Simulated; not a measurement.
## TaSe2 (1T sheet): Hubbard U and Hund's J by constrained RPA

The cell holds 3 atoms: 1 Ta and 2 Se. Its edges and angles: a = 3.530 Å, b = 3.530 Å, c = 29.947 Å, α = 90.0°, β = 90.0°, γ = 120.0°. Vacuum lies along c.

```xyz
3
Lattice="0.0000 2.4960 2.4960 2.4960 -2.4960 0.0000 17.2899 17.2899 -17.2899" Properties=species:S:1:pos:R:3
Ta    5.5060    5.5060   -5.5060
Se    8.1114    5.6154   -5.6154
Se    5.3966    5.3966   -2.9007
```

```yaml
method: DFT, PBE, plane waves, PAW (and 1 further level or step)
program: unnamed code
settings_of_one_run: cutoff 420 eV, 9×9×1 k-mesh, smearing width 0.08 eV, default PAW, coordination {"Ta": "octahedral"}, magnetic state non-magnetic by constraint
cost: 3 runs, 6.7 min in all on 8 threads of Arm Neoverse V2, shared host (the runs of this entry)
notes: The structure was relaxed with PBE. Limits: no spin-orbit coupling. The bands cross the Fermi level under this constraint, which need not be the crystal’s state: magnetic order, correlation or a lattice distortion may open a gap. Spin-orbit coupling, which is strong for atoms this heavy, is left out.
ta_t2g: U 1.57 eV, U′ 1.12 eV, J 0.21 eV, bare V 8.8 eV
ta_t2g_anion_p: U 4.35 eV, U′ 3.62 eV, J 0.34 eV, bare V 11.5 eV
method: constrained RPA on non-magnetic PBE, 6×6×1 mesh, static; search for lower states off
```

For Ta t2g, screening cuts the on-site interaction from 8.77 eV to 1.57 eV. U − 2J differs from U′ by +0.04 eV, so the Kanamori relation holds well.

[Paths, hosts, dates, memory and timing lines, banners, echoed tables and standing remarks are left out of the program output.]

[Logs are printed without paths, hosts, clocks, repeated set-up lines and the standing remarks that a program may print on its own settings, such as how far it seeks lower states.]

[Runs of the session that timed out or met a known fault of the program may be left out.]

[Hosts, paths, dates, database ids (printed as entryN), source tags and the programs' standing remarks are cut or masked in the printed files.]
